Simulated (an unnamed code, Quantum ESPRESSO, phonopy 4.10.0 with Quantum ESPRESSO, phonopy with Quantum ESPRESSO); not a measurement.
# Cs3SI (Pm-3m): what a setting does to phonons from forces, part 2 of 2

Wanted: convergence of finite-displacement phonons of Cs3SI (Pm-3m).

Quantum ESPRESSO 7.5; DFT LDA, scalar-relativistic, plane waves, JTH PAW pseudopotentials (first level; the others are named where they enter).

So far, highest optical zone-centre mode (no LO-TO term) (cm⁻¹): step 5 (force constants by phonopy, cutoff 52 Ry) 164; step 7 (cutoff 16 Ry) 170; step 10 (cutoff 24 Ry) 166; step 13 (cutoff 32 Ry) 164.

The structure was built from a prototype and need not be the compound's stable phase.

## Step 15: Displaced cells, cutoff 40 Ry

The input, forces.py:

```python
import os
import numpy as np
from ase.io import read, write
from ase.calculators.espresso import Espresso, EspressoProfile
from glob import glob

def calculator(label):
    return Espresso(profile=EspressoProfile(command='mpirun -n 4 pw.x -nk 4', pseudo_dir=os.path.abspath('pseudo')), directory=label,
                    pseudopotentials={'I': 'I.upf', 'S': 'S.upf', 'Cs': 'Cs.upf'}, kpts=(4, 4, 4),
                    input_data=dict(ecutwfc=40.0, ecutrho=200.0, occupations='smearing', smearing='gaussian', degauss=0.002, conv_thr=1e-10,
                                    mixing_beta=0.7, electron_maxstep=200, tprnfor=True, tstress=False, disk_io='none'))

forces = []
for name in sorted(glob('POSCAR-*')):
    atoms = read(name, format='vasp')
    atoms.calc = calculator(name.replace('POSCAR', 'disp'))
    forces.append(atoms.get_forces())
    print(name, 'energy', round(atoms.get_potential_energy(), 6), 'eV  largest force', round(float(abs(forces[-1]).max()), 5), 'eV/A', flush=True)
np.save('forces.npy', np.array(forces))
```

The input, POSCAR:

```
I  S  Cs
 1.0000000000000000
     6.4311056000000031    0.0000000000000000    0.0000000000000000
     0.0000000000000000    6.4311056000000031    0.0000000000000000
     0.0000000000000000    0.0000000000000000    6.4311056000000031
 I   S   Cs 
   1   1   3
Direct
  0.0000000000000000  0.0000000000000000  0.0000000000000000
  0.5000000000000000  0.5000000000000000  0.5000000000000000
  0.5000000000000000  0.5000000000000000  0.0000000000000000
  0.5000000000000000  0.0000000000000000  0.5000000000000000
  0.0000000000000000  0.5000000000000000  0.5000000000000000
```

The input, displace.py:

```python
import phonopy
from phonopy.interface.calculator import read_crystal_structure, write_supercells_with_displacements

cell, info = read_crystal_structure('POSCAR', interface_mode='vasp')
ph = phonopy.Phonopy(cell, supercell_matrix=[1, 1, 1], primitive_matrix='P')
ph.generate_displacements(distance=0.02)
write_supercells_with_displacements('vasp', ph.supercell, ph.supercells_with_displacements)
ph.save('phonopy_disp.yaml')
print(len(ph.supercells_with_displacements), 'displaced supercells of', len(ph.supercell), 'atoms')
```

Run with:

```
python displace.py
python forces.py
```

Hardware: 4 MPI ranks of Arm Neoverse V2, shared host.

The largest force components lie between 0.0047 and 0.057 eV/Å; forces this small want a tight SCF.

## Step 16: From forces to phonons, cutoff 40 Ry

The input, phonons.py:

```python
import numpy as np
import phonopy

ph = phonopy.load('phonopy_disp.yaml', produce_fc=False, is_nac=False)
f = np.load('forces.npy')
ph.forces = f - f.mean(axis=1, keepdims=True)
ph.produce_force_constants()
ph.symmetrize_force_constants()
ph.run_qpoints([[0, 0, 0]])
print('THz', np.round(ph.qpoints.frequencies[0], 3))
ph.set_irreps([0, 0, 0], degeneracy_tolerance=0.05)
ph.show_irreps()
```

Run with:

```
python phonons.py
```

The highest optical mode goes from 164.5 cm⁻¹ in the first run to 164.8 cm⁻¹ in the same cell.

## Step 17: The two compared: Quantum ESPRESSO LDA JTH PAW 52 (own cell) and Quantum ESPRESSO LDA JTH PAW 40

Worked out from the results:

```yaml
root_mean_square_difference: 0.35 cm⁻¹
largest_difference: 0.58 cm⁻¹
```

Mode numbers are those of the first run; the acoustic modes at Γ are left out. Frequencies side by side, by row:

```
q (reciprocal lattice)  mode  Quantum ESPRESSO LDA JTH PAW 52 (own cell) (cm⁻¹)  Quantum ESPRESSO LDA JTH PAW 40 (cm⁻¹)
                 0 0 0     1                                             -36.34                                  -36.51
                 0 0 0     2                                             -36.34                                  -36.51
                 0 0 0     3                                             -36.34                                  -36.51
                 0 0 0     4                                             -28.93                                  -29.51
                 0 0 0     5                                             -28.93                                  -29.51
                 0 0 0     6                                             -28.93                                  -29.51
                 0 0 0    10                                              29.88                                   29.77
                 0 0 0    11                                              29.88                                   29.77
                 0 0 0    12                                              29.88                                   29.77
                 0 0 0    13                                              164.5                                   164.8
                 0 0 0    14                                              164.5                                   164.8
                 0 0 0    15                                              164.5                                   164.8
```

The largest difference on the solved modes is 0.58 cm⁻¹, 0.35 % of the first level's highest frequency.

## Step 18: The ladder

Results are set side by side.

Optical modes at the zone centre, no LO-TO term. Levels:

```
                                     level  volume (Å³/atom)  highest (cm⁻¹)  median (cm⁻¹)  lowest optical (cm⁻¹)  imaginary modes
Quantum ESPRESSO LDA JTH PAW 52 (own cell)              53.2           164.5            0.5                  -36.3                6
           Quantum ESPRESSO LDA JTH PAW 16              53.2           170.5            1.4                    -32                6
           Quantum ESPRESSO LDA JTH PAW 24              53.2           166.4            0.5                  -37.6                6
           Quantum ESPRESSO LDA JTH PAW 32              53.2           164.4            0.6                  -36.3                6
           Quantum ESPRESSO LDA JTH PAW 40              53.2           164.8            0.1                  -36.5                6
```

The highest mode spans 164.4 to 170.5 cm⁻¹ over the rows.

## Step 19: Summary of results

```yaml
space_group_after_relaxation: Pm-3m
highest_and_lowest_optical_mode_quantum_espresso_lda_jth_paw_52_own_cell: 164 and -36 cm⁻¹
highest_and_lowest_optical_mode_quantum_espresso_lda_jth_paw_16: 170 and -32 cm⁻¹
highest_and_lowest_optical_mode_quantum_espresso_lda_jth_paw_24: 166 and -38 cm⁻¹
highest_and_lowest_optical_mode_quantum_espresso_lda_jth_paw_32: 164 and -36 cm⁻¹
highest_and_lowest_optical_mode_quantum_espresso_lda_jth_paw_40: 165 and -36 cm⁻¹
highest_optical_zone_centre_mode_no_lo_to_term_first_level: 164.5 cm⁻¹
```

In words: Of the settings tried, Quantum ESPRESSO LDA JTH PAW 24, Quantum ESPRESSO LDA JTH PAW 32 and Quantum ESPRESSO LDA JTH PAW 40 hold all modes within 2 cm⁻¹ of the first run, whose highest mode lies at 164 cm⁻¹. With Quantum ESPRESSO LDA the optical modes of Cs3SI at the zone centre run from 36i to 164 cm⁻¹, so the structure is a saddle point at this level. Without the LO-TO term the highest polar mode is the transverse one. Every level has imaginary modes at the zone centre, so this structure is a saddle point. Against the first run, Quantum ESPRESSO LDA JTH PAW 32 comes nearest (0.2 cm⁻¹ at most) and Quantum ESPRESSO LDA JTH PAW 16 is farthest (6.0 cm⁻¹). The first run is the reference of this series, not a converged limit; all members share its relaxed cell. These are harmonic frequencies at zero temperature: anharmonic shifts and linewidths and thermal expansion are left out. Spin-orbit coupling is left out, which can matter for the heavy elements here. The unnamed code's run uses PAW files made for PBE under another functional. The structure is a hypothetical one, built on a prototype.

[Host names and launcher messages were left out of these logs when they were recorded.]

[Logs are printed without paths, hosts, clocks, repeated set-up lines and the standing remarks that a program may print on its own settings, such as how far it seeks lower states.]

[Hosts, paths, dates, database ids (printed as entryN), source tags and the programs' standing remarks are cut or masked in the printed files.]
